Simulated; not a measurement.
# In2Te2 bilayer (AB) in a perpendicular field, part 2 of 3

Wanted: the out-of-plane response of the In2Te2 bilayer (AB). A positive field points along +c.

Plane-wave DFT, LDA, built-in PAW (the session's first sound run).

So far. Step 2 (Relaxing the slab): The lattice constant a goes from 4.415 to 4.250 Å.

## Step 3: Atoms held, field 0, start network

A sawtooth potential applies the field, turning back in the middle of the vacuum. With the dipole correction the typed value is the field outside the slab. The induced dipole is small, so the SCF threshold is tight.

The cell differs from the one that the last finished run ended in (c 58.799 → 32.032 Å).

input.yaml

```yaml
crystal:
  lattice:
    - [4.2495799868, 0.0, 0.0]
    - [-2.1247899934, 3.680244224, 0.0]
    - [0.0, 0.0, 32.0319437387]
  atoms:
    - { symbol: Te, position: [0.3333333333, 0.6666666667, 0.2809695245] }
    - { symbol: In, position: [0.0, 0.0, 0.32376459] }
    - { symbol: In, position: [0.0, 0.0, 0.4091323416] }
    - { symbol: Te, position: [0.3333333333, 0.6666666667, 0.4520995391] }
    - { symbol: Te, position: [0.6666666667, 0.3333333333, 0.5477442635] }
    - { symbol: In, position: [0.3333333333, 0.6666666667, 0.5908569796] }
    - { symbol: In, position: [0.3333333333, 0.6666666667, 0.6762342912] }
    - { symbol: Te, position: [0.6666666667, 0.3333333333, 0.7190304755] }
kpoints:
  mp_grid: { grid: [12, 12, 1] }
  band_path:
    path: [[0, 0, 0], [0.5, 0, 0], [0.33333333, 0.33333333, 0], [0, 0, 0]]
    npoints: 16
hamiltonian:
  xc: lda
scf:
  occupations: { method: fermi_dirac, width: 0.05 }
  convergence: { dr2_threshold: 1.0e-10 }
efield:
  axis: 3
  dipole_correction: true
  ramp_position: 0.97
  ramp_width: 0.06
  amplitude: 0
output:
  dos: { projected: true, e_range: [-6, 5] }
  bader: true
  write_potential: true
  write_density: true
  volumetric_format: npy
  elf: true
```

Command:

```sh
$ dft run input.yaml --threads 4 --pin off --max-ram 12288MiB --backend cpu --events-out ev --progress --plain --runs-dir out
```

Numbers of over 12 decimals in the logs are rounded to 6 here.

What it wrote:

```text
[...]
Crystal: 8 atoms, lattice volume = 500.963 Å³
Basis set: ecut = 420 eV, 9737 PW (Γ)
Bands: 70, of which v1, the nominal top of the filled ones, is band 58 counted from 1 (57 counted from 0)
Symmetry: 6 space group operations
[...]
k-points: 19 of 144 (time reversal used)
[...]
SCF iter   1: F=—  HF=-49139.550810 eV  |F-HF|=—  |Δ(HF+E_count)|=         —  Δρ=4.67e-3  dr2=1.32e-1  ethr=1.77e-3  p=-0.003 e·Å  D=-9.50e-4 V/Å  ΔV_dip=0.03 eV  dr2_dipole=1.36e-3  V_vac-E_F(+/−)=4.78/4.75 eV  ⟨swp⟩=8.3  Hψ=6167  notcnv=0  defer=5
efield: sawtooth ramp at fractional position 0.9700 (set: `efield.ramp_position`, or a place that a band, a saddle search or an elastic batch's reference lends), width 0.0600; the density the first Hamiltonian is built on has a dipole p = -0.003 e·Å; the dipole correction subtracts the counter field D = -9.50e-4 V/Å, which shifts the + side's vacuum level by +0.03 eV against the − side's; the planar-averaged density in the ramp window peaks in size at 2.8e-6 e/Å³
[...]
SCF iter   2: F=—  HF=-49139.531236 eV  |F-HF|=—  |Δ(HF+E_count)|=   1.96e-2  Δρ=1.94e-3  dr2=9.83e-2  ethr=1.14e-4  p=0.018 e·Å  D=6.46e-3 V/Å  ΔV_dip=-0.21 eV  dr2_dipole=5.40e-3  V_vac-E_F(+/−)=4.40/4.60 eV  ⟨swp⟩=3.9  Hψ=2812  notcnv=0  defer=60
[...]
SCF iter  14: F=-49139.521408 eV  HF=-49139.521408 eV  |F-HF|=1.31e-10  |Δ(HF+E_count)|=  2.91e-11  Δρ=3.95e-8  dr2=6.23e-11  ethr=1.00e-12  p=0.005 e·Å  D=1.68e-3 V/Å  ΔV_dip=-0.05 eV  dr2_dipole=1.41e-14  V_vac-E_F(+/−)=4.63/4.68 eV  ⟨swp⟩=1.2  Hψ=2721  notcnv=0
SCF 1 converged in 14 iterations: F = -49139.521408 eV  dr2 = 6.23e-11
[...]
NSCF: frozen V_eff on 49 k-points
efield: sawtooth ramp at fractional position 0.9700 (kept from the solve that this one continues, or follows in the run), width 0.0600; the density the first Hamiltonian is built on has a dipole p = 0.005 e·Å; the dipole correction subtracts the counter field D = 1.68e-3 V/Å, which shifts the + side's vacuum level by -0.05 eV against the − side's; the planar-averaged density in the ramp window peaks in size at 1.9e-6 e/Å³
[...]
SCF converged after 14 iterations
Free energy (F): -49139.521408 eV
[...]
Internal energy: -49139.521401 eV  (E = F + TS)
E sigma→0 (E₀):  -49139.521405 eV
Entropy (-TS):   -0.000007 eV (-0.001 meV/atom)
Fermi energy:    2.028367 eV
Dipole field:    D = 0.001684 V/Å  (p = 0.004661 e·Å, saw-weighted, corrected)
Work function:   Φ+ = 4.6277 eV   Φ− = 4.6816 eV
Levels:          The Fermi level and band energies are counted from a zero that moves with the ramp; work functions are not
[...]
--- Band table (eV; the first three rows and the last of 19) ---
  k-point 0: bands = [... 54 lower, 0.8444, 0.9514, 0.9514, 1.4352, 2.4936, 3.1608, 3.5030, 3.5712, ... 8 higher]
  k-point 1: bands = [... 54 lower, 0.7455, 0.8571, 0.8701, 1.5308, 2.9707, 3.4237, 3.8477, 3.9030, ... 8 higher]
  k-point 2: bands = [... 54 lower, 0.5003, 0.6569, 0.8610, 1.4306, 3.4294, 3.5697, 3.7818, 3.9581, ... 8 higher]
  k-point 18: bands = [... 54 lower, -0.3882, -0.3449, -0.1389, 0.0560, 3.0304, 3.3119, 3.5641, 3.6821, ... 8 higher]
--- Bader charges: 8 sites ---
  site symbol  charge [e]  shift [e]
     0     Te     -0.4504     0.0006
     1     In      0.4511     0.0007
     2     In      0.4403     0.0006
     3     Te     -0.4444     0.0006
     4     Te     -0.4400     0.0006
     5     In      0.4421     0.0006
     6     In      0.4519     0.0007
     7     Te     -0.4507     0.0007
  estimated error of the sums over rays = 3.0e-4 e
```

Elapsed: 45 s, on 4 threads of Intel Xeon Platinum 8375C at 2.90GHz (Ice Lake), shared host; peak memory 1.9 GiB; 3 min of CPU time.

The column dr2 measures how far the density is from self-consistency, as an energy; F and HF (Harris–Foulkes) agree once it is small.

This step gave:

```
dipole along the normal            : 0.004661 e·Å
gap along the path                 : 0.9516 eV
smallest direct gap along the path : 1.058 eV
step between the vacuum levels     : -0.05395 eV
ionisation energy, upper face      : 5.122 eV
electron affinity, upper face      : 4.170 eV
ionisation energy, lower face      : 5.176 eV
gap, the smaller of path and mesh  : 0.9516 eV
```

Running mean over a fixed 2.5 Å (it still follows the layers) of the planar mean; the ramp of the sawtooth is left out. The electron's electrostatic potential energy less the Fermi level by z:

| z (Å) | electron's electrostatic potential energy less the Fermi level (eV) |
| --- | --- |
| 3.5 | 4.68 |
| 4.0 | 4.68 |
| 4.5 | 4.68 |
| 5.0 | 4.68 |
| 5.5 | 4.67 |
| 6.0 | 4.63 |
| 6.5 | 4.47 |
| 7.0 | 3.83 |
| 7.5 | 2.74 |
| 8.0 | 1.84 |
| 8.5 | 0.0862 |
| 9.0 | -2.04 |
| 9.5 | -3.55 |
| 10.0 | -3.78 |
| 10.5 | -3.45 |
| 11.0 | -2.31 |
| 11.5 | -1.46 |
| 12.0 | -1.47 |
| 12.5 | -2.37 |
| 13.0 | -3.48 |
| 13.5 | -3.80 |
| 14.0 | -3.51 |
| 14.5 | -1.99 |
| 15.0 | 0.0109 |
| 15.5 | 1.14 |
| 16.0 | 0.937 |
| 16.5 | 1.13 |
| 17.0 | 0.0822 |
| 17.5 | -1.92 |
| 18.0 | -3.49 |
| 18.5 | -3.85 |
| 19.0 | -3.57 |
| 19.5 | -2.50 |
| 20.0 | -1.56 |
| 20.5 | -1.49 |
| 21.0 | -2.29 |
| 21.5 | -3.47 |
| 22.0 | -3.83 |
| 22.5 | -3.65 |
| 23.0 | -2.23 |
| 23.5 | -0.111 |
| 24.0 | 1.70 |
| 24.5 | 2.63 |
| 25.0 | 3.70 |
| 25.5 | 4.39 |
| 26.0 | 4.57 |
| 26.5 | 4.61 |
| 27.0 | 4.62 |
| 27.5 | 4.63 |
| 28.0 | 4.63 |
| 28.5 | 4.63 |

The density of states has structure finer than the step of the table below, so its rows give means over 0.2 eV, whole bins alone (the curve runs from -6 to 2.44 eV). Peaks (eV: height): -3.82: 10.6, -3.55: 10.6, -2.47: 11.3, -2.03: 14.4, -1.86: 11.1, 1.31: 11.2, 1.64: 15.3.

Table of density of states by energy, zero at the Fermi level of the run, which the smearing sets inside the gap; means over each step:

| energy (eV) | density of states (states/eV a cell) |
| --- | --- |
| -5.8 | 5.18 |
| -5.6 | 2.50 |
| -5.4 | 1.81 |
| -5.2 | 1.44 |
| -5.0 | 1.30 |
| -4.8 | 1.20 |
| -4.6 | 1.24 |
| -4.4 | 2.45 |
| -4.2 | 0.602 |
| -4.0 | 4.10 |
| -3.8 | 6.10 |
| -3.6 | 4.88 |
| -3.4 | 4.00 |
| -3.2 | 4.55 |
| -3.0 | 7.09 |
| -2.8 | 7.88 |
| -2.6 | 6.67 |
| -2.4 | 8.91 |
| -2.2 | 9.17 |
| -2.0 | 10.9 |
| -1.8 | 7.79 |
| -1.6 | 5.31 |
| -1.4 | 4.15 |
| -1.2 | 4.18 |
| -1.0 | 0.839 |
| -0.8 | 0.777 |
| -0.6 | 1.28 |
| -0.4 | 0.0740 |
| -0.2 | 0 |
| 0.0 | 0 |
| 0.2 | 0 |
| 0.4 | 0.0365 |
| 0.6 | 0.764 |
| 0.8 | 1.77 |
| 1.0 | 3.12 |
| 1.2 | 6.17 |
| 1.4 | 9.51 |
| 1.6 | 9.90 |
| 1.8 | 6.66 |
| 2.0 | 2.48 |
| 2.2 | 0.250 |

Projected DOS per atom over height of the atomic layer and energy from the Fermi level. Layers: Te In In Te Te In In Te from below.

Ten even steps from '0' (0.00 states/eV) to '9' (2.01 states/eV), each cell a mean:
```
00000000
23322331
46644665
23322332
00000110
00000000
00000000
00000000
00010000
31133102
41144114
92398328
93267229
72255227
42144225
42233123
11255322
10011001
00000000
00000000
11111111
22222222
```
Columns: height of the atomic layer (Å) from 9 to 23.0 (not evenly spaced); rows upwards: energy from the Fermi level (eV) from -5.96 to 2.41.

The electronic bands at the labelled points (eV, zero at the Fermi level of the run, which the smearing sets inside the gap):

| point | band 55 | band 56 | band 57 | band 58 | band 59 | band 60 | band 61 | band 62 |
| --- | --- | --- | --- | --- | --- | --- | --- | --- |
| Γ | -1.18 | -1.08 | -1.08 | -0.59 | 0.47 | 1.13 | 1.47 | 1.54 |
| halfway | -1.82 | -1.64 | -1.25 | -0.96 | 1.20 | 1.28 | 1.45 | 1.66 |
| M | -2.30 | -2.09 | -2.09 | -1.94 | 0.46 | 0.71 | 1.12 | 1.30 |
| halfway | -2.45 | -2.29 | -2.06 | -1.89 | 1.09 | 1.26 | 1.46 | 1.71 |
| K | -2.42 | -2.37 | -2.17 | -1.97 | 1.00 | 1.28 | 1.54 | 1.65 |
| halfway | -2.25 | -2.14 | -1.24 | -1.06 | 1.60 | 1.82 | 1.92 | 2.02 |
| Γ | -1.18 | -1.08 | -1.08 | -0.59 | 0.47 | 1.13 | 1.47 | 1.54 |

ELF in the ca plane at fractional y = 0.667, with atoms of Te and In within 0.2 Å of it. It is the smooth field of the valence electrons, not physical close to the nuclei.

Ten even steps from '0' (0.00) to '9' (0.83), each cell a mean:
```
00000000000000001123343322344332233432101577
00000000000000000000122223344432222110002677
00000000000000000112333223344432233322102577
00000000000000124567776432222223356776411256
00000000000001358887667753111123677667841124
00000000000012579975335663100024764336873001
00000000000013689962003564100025652003785101
00000000000013689861003564100025651003785101
00000000000013589974225664100024764235783001
00000000000001368987667753110124676667851023
00000000000000124677776532222223457777511256
```
Columns run along c (16.0 Å, from fractional 0.05 to 0.55 of the cell), rows up along a (4.2 Å). Atoms in or near the plane, at fractional coordinates: Te at (0.28, 0.33), Te at (0.45, 0.33).

Valence density in the ca plane at fractional y = 0.667, with atoms of Te and In within 0.2 Å of it. It is the smooth field of the valence electrons, not physical close to the nuclei.

Ten steps, logarithmic in the rise over the least value, from '0' (0 e/Å³) to '9' (14 e/Å³), each cell a mean:
```
00000000000000000000111111100111111110000112
00000000000000000000011111110111111100000112
00000000000000000000111111100111111110000112
00000000000000000011222111000011112211100011
00000000000000000123333211000001123332110001
00000000000000001235764211000001235764310000
00000000000000001258996321000001247997321000
00000000000000001258996321000001248997421000
00000000000000001236774311000001235775310000
00000000000000000123433211000001123433210001
00000000000000000011222111000011122221100011
```
Columns run along c (16.0 Å, from fractional 0.05 to 0.55 of the cell), rows up along a (4.2 Å). Atoms in or near the plane, at fractional coordinates: Te at (0.28, 0.33), Te at (0.45, 0.33).

Electrostatic potential energy in the ca plane at fractional y = 0.667, with atoms of Te and In within 0.2 Å of it. With pseudopotentials it is smooth inside the atoms' cores, unlike the true potential.

Ten even steps from '0' (-16 eV) to '9' (8 eV), each cell a mean:
```
99999999999999999988887666788876677888999876
99999999999999999998887666788776667889998876
99999999999999999998887666788876677888998876
99999999999999999887777777888887777777889887
99999999999999999863114778888888763114789888
99999999999999998621540478899988721550378988
99999999999999998518994178999988607995168988
99999999999999998518994168999988508996168988
99999999999999998612760378899988612661378988
99999999999999998852013678888888752013688988
99999999999999999887667777888887777667889887
```
Columns run along c (16.0 Å, from fractional 0.05 to 0.55 of the cell; values clipped at the 3rd and 97th percentile), rows up along a (4.2 Å). Atoms in or near the plane, at fractional coordinates: Te at (0.28, 0.33), Te at (0.45, 0.33).

The gap is 0.95 eV, with the valence edge 5.12 eV and the conduction edge 4.17 eV under the upper vacuum level. Spin-orbit coupling, left out in this run, matters for the bands of elements this heavy.

## Step 4: Single point, field 0.1 V/Å

input.yaml: that of step 3 with these lines changed.

```diff
@@ -29,6 +29,4 @@
   ramp_width: 0.06
-  amplitude: 0
+  amplitude: 0.1
 output:
-  dos: { projected: true, e_range: [-6, 5] }
-  bader: true
   write_potential: true
@@ -36,2 +34 @@
   volumetric_format: npy
-  elf: true
```

What it wrote:

```text
[...]
Crystal: 8 atoms, lattice volume = 500.963 Å³
Basis set: ecut = 420 eV, 9737 PW (Γ)
Bands: 70, of which v1, the nominal top of the filled ones, is band 58 counted from 1 (57 counted from 0)
Symmetry: 6 space group operations
[...]
k-points: 19 of 144 (time reversal used)
[...]
k-point 0: bands = [... 54 lower, 0.8474, 0.9475, 0.9475, 1.4365, 2.4897, 3.1678, 3.4894, 3.5778, ... 8 higher]
  k-point 1: bands = [... 54 lower, 0.7476, 0.8571, 0.8669, 1.5306, 2.9676, 3.4270, 3.8475, 3.8996, ... 8 higher]
  k-point 2: bands = [... 54 lower, 0.5014, 0.6544, 0.8625, 1.4287, 3.4359, 3.5569, 3.7925, 3.9521, ... 8 higher]
  k-point 18: bands = [... 54 lower, -0.4159, -0.3835, -0.1001, 0.0502, 3.0456, 3.2734, 3.6003, 3.6680, ... 8 higher]
[key lines of the parts left out:]
SCF converged after 15 iterations
Free energy (F): -49139.528618 eV
Fermi energy:    2.030166 eV
Dipole field:    D = 0.050399 V/Å  (p = 0.139528 e·Å, saw-weighted, corrected)
```

It took 32 s on 4 threads; peak memory 1.7 GiB; 2.1 min of CPU time.

The dipole is 0.140 e·Å, 0.135 e·Å from its value without field, and the gap 0.956 eV.

## Step 5: Atoms held, field -0.1 V/Å

input.yaml: that of step 4 with these lines changed.

```diff
@@ -29,3 +29,3 @@
   ramp_width: 0.06
-  amplitude: 0.1
+  amplitude: -0.1
 output:
```

What it wrote:

```text
[...]
Crystal: 8 atoms, lattice volume = 500.963 Å³
Basis set: ecut = 420 eV, 9737 PW (Γ)
Bands: 70, of which v1, the nominal top of the filled ones, is band 58 counted from 1 (57 counted from 0)
Symmetry: 6 space group operations
[...]
k-points: 19 of 144 (time reversal used)
[...]
k-point 0: bands = [... 54 lower, 0.8679, 0.9713, 0.9713, 1.4347, 2.4939, 3.1508, 3.5046, 3.5811, ... 8 higher]
  k-point 1: bands = [... 54 lower, 0.7703, 0.8556, 0.8868, 1.5329, 2.9661, 3.4239, 3.8206, 3.9343, ... 8 higher]
  k-point 2: bands = [... 54 lower, 0.5239, 0.6701, 0.8555, 1.4360, 3.4075, 3.5861, 3.7682, 3.9741, ... 8 higher]
  k-point 18: bands = [... 54 lower, -0.3635, -0.3072, -0.1769, 0.0668, 3.0104, 3.3489, 3.5265, 3.6983, ... 8 higher]
[key lines of the parts left out:]
SCF converged after 14 iterations
Free energy (F): -49139.527685 eV
Fermi energy:    2.024071 eV
Dipole field:    D = -0.047036 V/Å  (p = -0.130220 e·Å, saw-weighted, corrected)
```

Run time: 30 s. Hardware: 4 threads; peak memory 1.7 GiB.

The dipole is -0.130 e·Å, -0.135 e·Å from its value without field, and the gap 0.934 eV.

## Step 6: Atoms held, field 0.5 V/Å

input.yaml: that of step 5 with these lines changed.

```diff
@@ -27,5 +27,5 @@
   dipole_correction: true
-  ramp_position: 0.97
-  ramp_width: 0.06
-  amplitude: -0.1
+  ramp_position: 0.9203
+  ramp_width: 0.1594
+  amplitude: 0.5
 output:
```

What it wrote:

```text
[...]
Crystal: 8 atoms, lattice volume = 500.963 Å³
Basis set: ecut = 420 eV, 9737 PW (Γ)
Bands: 70, of which v1, the nominal top of the filled ones, is band 58 counted from 1 (57 counted from 0)
Symmetry: 6 space group operations
[...]
k-points: 19 of 144 (time reversal used)
[...]
k-point 0: bands = [... 54 lower, 0.9104, 1.0749, 1.0749, 1.4469, 2.4404, 3.1512, 3.4305, 3.6625, ... 8 higher]
  k-point 1: bands = [... 54 lower, 0.8190, 0.8420, 0.9804, 1.5486, 2.8876, 3.4632, 3.7158, 4.0222, ... 8 higher]
  k-point 2: bands = [... 54 lower, 0.5809, 0.7480, 0.8291, 1.4528, 3.3111, 3.5388, 3.8050, 4.0256, ... 8 higher]
  k-point 18: bands = [... 54 lower, -0.5451, -0.5096, 0.0601, 0.0671, 3.0503, 3.1077, 3.6418, 3.7277, ... 8 higher]
[key lines of the parts left out:]
SCF converged after 17 iterations
Free energy (F): -49139.692430 eV
Fermi energy:    2.013813 eV
Dipole field:    D = 0.245594 V/Å  (p = 0.679927 e·Å, saw-weighted, corrected)
```

Run time: 34 s. Hardware: 4 threads; peak memory 1.7 GiB.

The dipole is 0.680 e·Å, 0.675 e·Å from its value without field, and the gap 0.886 eV.

## Step 7: Single point, field -0.3 V/Å

input.yaml: that of step 6 with these lines changed.

```diff
@@ -27,6 +27,8 @@
   dipole_correction: true
-  ramp_position: 0.9203
-  ramp_width: 0.1594
-  amplitude: 0.5
+  ramp_position: 0.969
+  ramp_width: 0.0619
+  amplitude: -0.3
 output:
+  dos: { projected: true, e_range: [-6, 5] }
+  bader: true
   write_potential: true
@@ -34 +36,2 @@
   volumetric_format: npy
+  elf: true
```

What it wrote:

```text
[...]
Crystal: 8 atoms, lattice volume = 500.963 Å³
Basis set: ecut = 420 eV, 9737 PW (Γ)
Bands: 70, of which v1, the nominal top of the filled ones, is band 58 counted from 1 (57 counted from 0)
Symmetry: 6 space group operations
[...]
k-points: 19 of 144 (time reversal used)
[...]
--- Bader charges: 8 sites ---
  site symbol  charge [e]  shift [e]
     0     Te     -0.4252     0.0006
     1     In      0.4524     0.0006
     2     In      0.4395     0.0006
     3     Te     -0.4565     0.0006
     4     Te     -0.4277     0.0006
     5     In      0.4427     0.0006
     6     In      0.4502     0.0007
     7     Te     -0.4755     0.0007
  estimated error of the sums over rays = 3.7e-4 e
[key lines of the parts left out:]
SCF converged after 15 iterations
Free energy (F): -49139.580717 eV
Fermi energy:    2.008810 eV
Dipole field:    D = -0.144550 V/Å  (p = -0.400186 e·Å, saw-weighted, corrected)
```

Run time: 49 s. Hardware: 4 threads; peak memory 1.9 GiB; 3.2 min of CPU time.

The dipole is -0.400 e·Å, -0.405 e·Å from its value without field, and the gap 0.875 eV.

## Step 8: Response, atoms held

This step: plane-wave DFT, LDA, built-in PAW; response to a field along the normal, atoms held.

The dipoles give the slope, and the difference of two potentials shows where the field is screened.

This step gave:

- equivalent conductor thickness p/(ε₀AE): 15.61 Å
- distance between the outer atoms: 14.03 Å

Dipole of the cell against applied field:

| applied field (V/Å) | dipole of the cell (e·Å) |
| --- | --- |
| -0.300 | -0.400 |
| -0.100 | -0.130 |
| 0.000 | 0.00466 |
| 0.100 | 0.140 |
| 0.500 | 0.680 |

Local field over the applied field, running mean. From the potentials at -0.1 and 0.1 V/Å; running mean over 2.5 Å. Local field over applied field against z:

| z (Å) | local field over applied field |
| --- | --- |
| 5 | 0.992 |
| 6 | 0.943 |
| 7 | 0.741 |
| 8 | 0.400 |
| 9 | 0.112 |
| 10 | 0.0469 |
| 11 | 0.0687 |
| 12 | 0.0880 |
| 13 | 0.0528 |
| 14 | 0.0452 |
| 15 | 0.129 |
| 16 | 0.189 |
| 17 | 0.131 |
| 18 | 0.0442 |
| 19 | 0.0506 |
| 20 | 0.0865 |
| 21 | 0.0701 |
| 22 | 0.0474 |
| 23 | 0.106 |
| 24 | 0.389 |
| 25 | 0.731 |
| 26 | 0.940 |
| 27 | 0.992 |

Electrons, planar mean, per unit field. Table of induced electron density by z:

| z (Å) | induced electron density (e/Å³ per V/Å) |
| --- | --- |
| 5 | 3.5e-5 |
| 6 | 2.8e-4 |
| 7 | 0.00161 |
| 8 | 0.00306 |
| 9 | 7.9e-4 |
| 10 | -3.1e-4 |
| 11 | 9.4e-5 |
| 12 | -3.7e-4 |
| 13 | 8.5e-4 |
| 14 | -6.6e-5 |
| 15 | -9.8e-4 |
| 16 | -4.9e-5 |
| 17 | 0.00102 |
| 18 | 7.6e-5 |
| 19 | -8.7e-4 |
| 20 | 3.9e-4 |
| 21 | -1.7e-4 |
| 22 | 3.8e-4 |
| 23 | -7.4e-4 |
| 24 | -0.00297 |
| 25 | -0.00169 |
| 26 | -3.0e-4 |
| 27 | -3.8e-5 |

The smaller of the gaps on the path and on the k-mesh, counted as 0 under 0.03 eV. Table of gap by applied field:

| applied field (V/Å) | gap (eV) |
| --- | --- |
| -0.300 | 0.875 |
| -0.100 | 0.934 |
| 0.000 | 0.952 |
| 0.100 | 0.956 |
| 0.500 | 0.886 |

By hand: between -0.1 and 0.1 V/Å the dipole changes by 0.2697 e·Å, a slope of 1.349 e·Å²/V. A perfect conductor of thickness t has p = ε₀AEt, so t = 180.95 × 1.349 / 15.639 = 15.61 Å (e/ε₀ = 180.95 V·Å, A in Å²).

The induced dipole is that of a conductor 15.61 Å thick.

(Part 2 of 3 ends here.)

[Logs are printed without paths, hosts, clocks, repeated set-up lines and the standing remarks that a program may print on its own settings, such as how far it seeks lower states.]

[Hosts, paths, dates, database ids (printed as entryN), source tags and the programs' standing remarks are cut or masked in the printed files.]

[Maps of the electrostatic potential energy from the program leave out the sawtooth potential of an applied field or a dipole correction, so their vacuum need not be flat; planar profiles and work functions include it.]

[The density of states shown here was stored with 400 of the rows of the run's finer table, so its peaks can read low, often by over a quarter, or be missed, and its means over a window can be off by a tenth or more.]
